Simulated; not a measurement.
# Ca2EuS3 (Eu on 33 % of the Ca sites, one arrangement): spectral function in the small cell's zone, part 2 of 2

Aim: the bands of Ca2EuS3 (Eu on 33 % of the Ca sites, one arrangement) unfolded onto the small cell's zone, to see what the second element does to them. Spin–orbit coupling is left out of the bands unless a step names it.

DFT, PBE+U, plane-wave PAW, default files, scalar-relativistic.

So far, gap on the k-mesh (eV): step 2 (relaxing the atoms) 1.45.

The structure was built from a prototype and need not be the compound's stable phase.

**3. Unfolding onto the small cell (continued)**

Broadened DOS, unweighted empty DOS against E, zero at the valence-band maximum; read off at these points:

```csv
E (eV),"broadened DOS, unweighted empty DOS (states/eV/cell)"
-0.95,0
-0.85,0
-0.65,0
-0.55,0
-0.35,0
-0.25,0
-0.15,0
0.05,0
0.15,0
0.25,0
0.45,0
0.55,2.7e-5
0.75,6.5e-4
0.85,0.00241
0.95,0.00737
1.15,0.0411
1.25,0.0782
1.35,0.135
1.55,0.351
1.65,0.554
1.85,1.20
1.95,1.60
2.05,1.98
2.25,2.44
2.35,2.51
2.45,2.53
2.65,2.88
2.75,3.39
2.95,4.87
3.05,5.53
```

Recipe: projected DOS times atomic cross section and asymmetry factor (linear light, 54.7° from the polarisation), occupied states only, Fermi edge at 20 K, a Lorentzian width of 0.2 eV growing by 0 eV per eV of binding energy, and a resolution of 0.35 eV. Curves are cut 10 eV under the photon energy, above any shell that the free atom's threshold puts out of reach, or at the lower edge of the window: 10.1 eV at 21.2 eV, 22.9 eV at 100 eV, 22.9 eV at 1486.7 eV, 22.9 eV at 5950 eV and 22.9 eV at 9251.7 eV. A star in tables and legends marks shells that hold the states left over by the projection (1.1 % of the filled ones), a stand-in for orbitals that the files don't project on. Matrix elements of the solid and inelastic losses aren't modelled, nor non-dipole terms, which matter above 3 keV.

How the area divides among the shells (%):

```csv
shell,21.2 eV,100 eV,1486.7 eV,5950 eV,9251.7 eV
Ca 3p,0.0,23.4,27.4,15.6,11.2
Eu 5p,0.0,2.8,20.4,56.2,65.1
Eu 5d,13.3,0.2,1.7,1.7,1.3
Eu 4f,6.5,49.6,31.7,6.2,2.9
S 3s,0.0,5.4,10.4,15.8,15.9
S 3p,74.6,17.7,8.0,3.5,2.3
Ca 3d*,5.3,0.8,0.0,0.0,0.0
```

States with weight above 0.08 nearest the zero at Γ of the zone, within the window kept, -3.7 to 3.9 eV (levels that the program groups as degenerate share a row):

```csv
E (eV),"weight, total",spin
-0.71,0.98,down
-0.70,0.97,down
-0.69,0.97,down
-0.69,0.34,up
-0.64,0.32,up
-0.60,0.32,up
-0.52,0.31,up
-0.01,0.60,up
0.00,0.60,up
0.00,0.60,up
```

The largest force component on a free atom is 0.026 eV/Å, so the atoms are at rest for these settings too.

**4. Before relaxation**

The unrelaxed cell shows how much of the result comes from relaxation.

Input file input.yaml:

```yaml
crystal:
  lattice:
    - [2.8938125, -2.8938125, -5.787625]
    - [2.8938125, 5.787625, 2.8938125]
    - [2.8938125, -2.8938125, 5.787625]
  atoms:
    - { symbol: Ca, position: [0.6666666667, 0.3333333333, 0.0] }
    - { symbol: Ca, position: [0.5, 0.0, 0.5] }
    - { symbol: Ca, position: [0.8333333333, 0.6666666667, 0.5] }
    - { symbol: Ca, position: [0.0, 0.0, 0.0] }
    - { symbol: Eu, position: [0.3333333333, 0.6666666667, 0.0], spin: 7.0 }
    - { symbol: Eu, position: [0.1666666667, 0.3333333333, 0.5], spin: 7.0 }
    - { symbol: S, position: [0.75, 0.0, 0.25] }
    - { symbol: S, position: [0.5833333333, 0.6666666667, 0.75] }
    - { symbol: S, position: [0.9166666667, 0.3333333333, 0.75] }
    - { symbol: S, position: [0.0833333333, 0.6666666667, 0.25] }
    - { symbol: S, position: [0.4166666667, 0.3333333333, 0.25] }
    - { symbol: S, position: [0.25, 0.0, 0.75] }
magnetization:
  spin_polarized: true
kpoints:
  mp_grid: { grid: [4, 4, 4] }
scf:
  occupations: { method: fermi_dirac, width: 0.02 }
  n_extra_bands: 16
hamiltonian:
  xc: pbe
  pseudopotentials: { kind: paw }
  hubbard: [{ species: Eu, l: f, u_eff: 6 }]
output:
  forces: true
  stress: true
  efg: { contact_densities: true }
  dos:
    projected: true
    de: 0.05
    e_range: [-30, 12]
    method: { smearing: { sigma: 0.1, scheme: gaussian } }
  eigenstates:
    kpoints:
      - [0.0, 0.0, 0.0]
      - [-0.05, 0.1, -0.05]
      - [-0.1, 0.2, -0.1]
      - [-0.15, 0.3, -0.15]
      - [-0.2, 0.4, -0.2]
      - [-0.25, 0.5, -0.25]
      # [... 33 more points ...]
      - [-0.375, 0.125, -0.375]
      - [-0.4375, 0.0625, -0.4375]
    e_range: [-9.0, 7.0]
    unfold: { supercell_matrix: [[-2, 0, 1], [1, 0, 1], [0, 2, -1]] }
```

On the command line:

```
dft run input.yaml --threads 8 --pin off --max-ram 12288MiB --backend cpu --events-out ev --progress --plain --runs-dir out
```

The job ended after 17 s (8 threads of AMD EPYC 9B45 (Zen 5), shared host; peak memory 2.1 GiB).

This step gave:

- free energy: -30238.0689 eV
- Fermi energy: 8.116 eV
- absolute magnetization: 14.30 μB
- pressure: 0.6763 GPa
- gap on the k-mesh: 1.352 eV

A(k,E), total, spin up over k along the path and E. Zero: valence-band maximum.

Ten even steps from '_' (0.0 eV⁻¹) to '@' (5.2 eV⁻¹), each cell a mean:
```
==**--________________..__..==**====**++::..________::______
@@**__________________________--##@@**--______________::____
____--..__________..::______________________________________
______::::______..______________________________________..__
__________::::::..______________________________________..::
____________________________________________________________
____________________________________________________________
++++========------::........::==++++++==::..............----
============--====++++****++++==========++**************++==
##++----..__________________..--++##==--____________________
__::::::==++++**++--::::--++==--..__::==++++====--::....++++
____::..________..------::......______::....::::--==**##::__
______::::------::::::::..::..__________::________::....::--
________________________::________________::....::__________
____________________________________________::..____________
____________________________________________________________
____________________________________________________________
____________________________________________________________
____________________________________________________________
____________________________________________________________
____________________________________________________________
____________________________________________________________
```
Columns: k along the path (Å⁻¹) from 0 to 4.87 (not evenly spaced); rows upwards: E (eV) from -8.03 to 3.84.

Peaks of A(k,E) at the labelled points: for each region the eleven nearest the zero at most, each over 6 % of that point's highest, and the highest may be left out; weight and spread sum the levels within three half widths or 0.3 eV, so near peaks share levels. Peaks of the spectral function, the first 40 of 43 rows:

```csv
point,weight on,E (eV),A (1/eV),weight near the peak,rms spread of levels (eV)
Γ,total,-1.38,13.54,2.186,0.008
Γ,total,-0.8,18.75,4.26,0.102
Γ,total,-0.66,6.552,4.26,0.102
Γ,total,0,11.38,1.769,0.001
Γ,total,3.2,25.79,7.559,0.12
Γ,total,3.4,19.32,6.669,0.109
Γ,total,3.9,13.29,3.783,0.093
X,total,-2.78,7.071,1.943,0.073
X,total,-2.68,6.416,1.938,0.072
X,total,-1.66,9.352,3.346,0.145
X,total,-1.4,6.821,2.793,0.141
X,total,-0.6,4.958,2.052,0.13
X,total,-0.46,3.73,2.407,0.149
X,total,-0.32,4.933,2.083,0.133
X,total,1.36,6.547,1.95,0.103
X,total,1.56,6.577,1.95,0.103
U,total,-2.6,13.68,3.817,0.08
U,total,-2.54,13.25,3.738,0.067
U,total,-1.9,5.187,1.99,0.105
U,total,-1.78,5.091,2.109,0.126
U,total,-1.5,1.332,1.224,0.102
U,total,-0.62,6.166,2.279,0.099
U,total,-0.52,5.218,2.279,0.099
U,total,2.76,6.872,1.923,0.066
U,total,2.88,6.901,1.931,0.069
K,total,-2.54,11.8,3.818,0.114
K,total,-2.4,5.664,3.666,0.13
K,total,-2.12,2.109,1.925,0.232
K,total,-1.88,6.486,2.042,0.128
K,total,-1.7,6.065,1.868,0.102
K,total,-0.62,9.705,2.122,0.051
K,total,-0.06,0.984,0.176,0.034
K,total,2.76,6.532,1.908,0.069
K,total,2.88,6.79,1.908,0.069
L,total,-3.78,9,1.965,0.032
L,total,-2.04,14.46,4.025,0.084
L,total,-0.64,7.034,2.242,0.077
L,total,-0.56,6.339,2.242,0.077
W,total,-2.42,20.18,5.324,0.069
W,total,-2.34,16.22,5.492,0.085
```

Edge weights, by row:

```csv
state (among the solved points),E (eV),k1,k2,k3,weight
valence top,0,0,0,0,0.588
valence top,0,0.3333,0.8333,0.6667,0.154
valence top,0,0.6667,0.1667,0.3333,0.154
valence top,0,0.3333,0.3333,0.6667,0.051
conduction bottom,1.352,0.5,0,0.5,0.973
conduction bottom,1.352,0.8333,0.8333,0.1667,0.01
conduction bottom,1.352,0.1667,0.1667,0.8333,0.01
```

Levels are drawn here with a half width of 0.05 eV, so heights of A(k,E) don't compare between steps with other widths.

Side by side:

```csv
quantity,this run,base run,difference
gap on the k-mesh (eV),1.3518,1.4506,-0.0987
```

One result that differs is the gap on the k-mesh, 1.35 eV against 1.45 eV.

**5. Summary of results**

```json
{"least gap of the main run, on its meshes and path": "1.45 eV", "valence top among the solved points": "0.00 eV, weight 0.60 at (0.00, 0.00, 0.00) of the small cell's zone", "conduction bottom among the solved points": "1.45 eV, weight 0.97 at (0.50, 0.00, 0.50) of the small cell's zone", "weight of the stored levels near the edges (6 eV each way at most) held by levels of under half a state": "36 %, in 19.5 levels a point", "strongest listed peak within 13 eV of the zero, at 1486.7 eV": "0.6 eV binding, mostly Eu 4f", "strongest listed peak within 13 eV of the zero, at 21.2 eV": "1.8 eV binding, mostly S 3p", "Eu 4f centre of the filled part": "-0.69 eV (7.0 states an atom)"}
```

In words: In Ca2EuS3 (Eu on 33 % of the Ca sites, one arrangement), 42 % of the unfolded weight of the stored levels near the edges (6 eV each way at most) lies in levels of weight 0.8 or more, which follow one band of the small cell, and 36 % in levels under 0.5 (counting the strongest levels, 40 or so a point); close or degenerate levels can share a band's weight without a visible splitting, and the cell has a gap of 1.45 eV. At 21.2 eV the valence spectrum has its highest listed peaks within 9.65 eV at 1.8 eV (S 3p) and 2.8 eV (S 3p). At 1486.7 eV the valence spectrum has its highest listed peaks within 13 eV at 0.6 eV (Eu 4f) and 11.2 eV (S 3s), and the deeper Ca 3p line at 21.0 eV is higher still (without the spin–orbit splitting that a measurement shows). The shell named is the one with most of the intensity, cross sections included, not always the one with most states there. With atoms on the ideal sites, the gap moves from 1.45 to 1.35 eV. The state is magnetic, reached from one typed start; no other magnetic start was tried. The spectra rest on a 4×4×4 mesh, so closely spaced maxima can be ripples of the mesh. Band theory can't give the multiplets or the screened and unscreened peaks that open f shells show in photoemission, so the f part is a rough guide. Spin–orbit coupling is left out, which matters for the heavy atoms here. Semilocal Kohn–Sham gaps are too small. Point labels of the unfolded spectra are those of the small cell's ideal zone; band tables of other cells use their own zones, and a strained cell shifts the points a little. One cell of 12 atoms and one direction of each star were sampled; over many such cells the split levels would merge into broadened bands.

[Logs are printed without paths, hosts, clocks, repeated set-up lines and the standing remarks that a program may print on its own settings, such as how far it seeks lower states.]

[Hosts, paths, dates, database ids (printed as entryN), source tags and the programs' standing remarks are cut or masked in the printed files.]

[Maps of the electrostatic potential energy from the program leave out the sawtooth potential of an applied field or a dipole correction, so their vacuum need not be flat; work functions include it.]
